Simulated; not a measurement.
Planning a run of the program on InAs (honeycomb monolayer). The input:

```yaml
crystal:
  lattice:
    - [4.3594394178, 0.0, 0.0]
    - [-2.1797197089, 3.7753852821, 0.0]
    - [0.0, 0.0, 24.5]
  atoms:
    - { symbol: In, position: [0.3333333333, 0.6666666667, 0.4864945699] }
    - { symbol: As, position: [0.6666666667, 0.3333333333, 0.5135054301] }
  periodic: [true, true, false]
kpoints:
  mp_grid: { grid: [6, 6, 1] }
hamiltonian:
  xc: pbe
  pseudopotentials: { kind: paw, paw: { folder: soft_1 } }
scf:
  occupations: { method: fixed }
gw:
  n_empty_bands: 363
  ecut_chi: 54.0
  qp_bands: [v2, c2]
  qp_kpoints: band_edges
  screening: { model: contour_deformation }
```

```sh
dft run input.yaml --threads 4 --pin off --max-ram 17510MiB --backend cpu --events-out ev --progress --plain --runs-dir out
```

Estimate wall time and host memory on 4 threads of Arm Neoverse V1, shared host.

It took 3.2 min; on shared hardware allow 95 s to 6.3 min. Peak host memory was 3.5 GiB. The sizes that set the cost: 7947 plane waves a state, 7 irreducible k points, 377 bands summed, 383 plane waves in the screening and 9 SCF cycles.

The screening grows as filled bands × empty bands × pairs of k points, times the square of the screening basis for the matrix.

[Paths, hosts, dates, memory and timing lines, banners, echoed tables and standing remarks are left out of the program output.]

[Logs are printed without paths, hosts, clocks, repeated set-up lines and the standing remarks that a program may print on its own settings, such as how far it seeks lower states.]

[Runs of the session that timed out or met a known fault of the program may be left out.]

[Cells called generated may have been cut or substituted from an entry of the Crystallography Open Database or the Materials Project.]

[Hosts, paths, dates, database ids (printed as entryN), source tags and the programs' standing remarks are cut or masked in the printed files.]
